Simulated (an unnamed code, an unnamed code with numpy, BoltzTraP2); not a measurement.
## MgSnTe2 (invented, CuAu-ordered zincblende type): Seebeck coefficient, 300 K against p-type doping, fitted and tested on a withheld row

System: MgSnTe2 (invented, CuAu-ordered zincblende type), 1 Mg, 1 Sn and 2 Te in the cell, space group P-4m2. Cell as run: a = 4.790, b = 4.790, c = 7.047 Å, angles 90.0, 90.0, 90.0°, 4 atoms. From the study “Band extrema and thermoelectric coefficients of MgSnTe2 (invented, CuAu-ordered zincblende type)”.

Method: DFT PBE, scalar-relativistic, plane waves, PAW (unnamed code). Settings shared by all rows: cutoff 420 eV. The order of the valleys is fragile: by their volume potentials in PBE the Z valley drops below the M valley at a volume change of about +3.0 %. Semilocal functionals usually give gaps that are too small, and light masses that are too light along with them. Spin–orbit coupling is left out, which can shift and split bands of the heavier elements. The structure was built on a prototype and is not known to exist; its stability against other structures was not tested.

Boltzmann transport in rigid bands with a constant relaxation time, without phonon drag. Mean of the diagonal.

Computed values, one withheld:

| p-type doping (cm⁻³) | Seebeck coefficient, 300 K (μV/K) |
| --- | --- |
| 1.000e17 | 590.9 |
| 1.000e18 | ? |
| 3.000e18 | 300.8 |
| 1.000e19 | 203.9 |
| 3.000e19 | 126.4 |
| 1.000e20 | 66.2 |
| 3.000e20 | 62.8 |
| 1.000e21 | 59.9 |

Fit the rows given and predict the Seebeck coefficient, 300 K at p-type doping = 1.000e18 cm⁻³.

**Law.** For a non-degenerate semiconductor the Seebeck coefficient moves by (k/e) ln 10 = 198 μV/K for each decade of carriers, a straight line in log10 n. Only rows with |S| over 200 μV/K (a picked bound, near the onset of degeneracy) and past any maximum of |S| are used. In symbols, S = c0 + c1 log10 n, with Seebeck coefficient, 300 K in μV/K.

**Fit.** Least squares on 3 rows: the means are 18.159 for log10 n and 365.2 for the value; the sums about the means are Sxx = 2.15169 and Sxy = -417.719. So c1 = Sxy/Sxx = -194.136 and c0 = 365.2 − c1 × 18.159 = 3890.51.

| p-type doping (cm⁻³) | log10 n | computed | fit | computed − fit |
| --- | --- | --- | --- | --- |
| 1.000e17 | 17 | 590.9 | 590.20 | 0.70 |
| 3.000e18 | 18.477 | 300.8 | 303.46 | -2.66 |
| 1.000e19 | 19 | 203.9 | 201.93 | 1.97 |

The slope is -194 μV/K a decade, 98 % of the non-degenerate 198.

**Prediction.** At p-type doping = 1.000e18 cm⁻³, log10 n = 18, so the law predicts 396.06 μV/K. The computed value is 393.4 μV/K, 2.66 below the prediction (0.7 % of it). The row lies between fitted rows, so this is an interpolation.

Wall times in the study that this comes from, which may hold more runs than are used here (unnamed code, PBE, MgSnTe2, 4 atoms, cutoff 420 eV), all on 2 threads of Intel Xeon 6975P-C (Granite Rapids), shared host:

| run | k-mesh | dense mesh | runs | wall time |
| --- | --- | --- | --- | --- |
| SCF | 4×4×4 | – | 1 | 3.1 s |
| cell relaxation | 4×4×4 | – | 1 | 8.3 s |
| cell relaxation | 8×8×6 | – | 2 | 38 to 45 s each |
| SCF, dense-mesh levels and bands, from a saved state | 8×8×6 | 12×12×8 | 1 | 25 s |
| SCF and states at listed k-points, from a saved state | 8×8×6 | – | 3 | 8.9 to 35 s each |

[Hosts, paths, dates, database ids (printed as entryN), source tags and the programs' standing remarks are cut or masked in the printed files.]
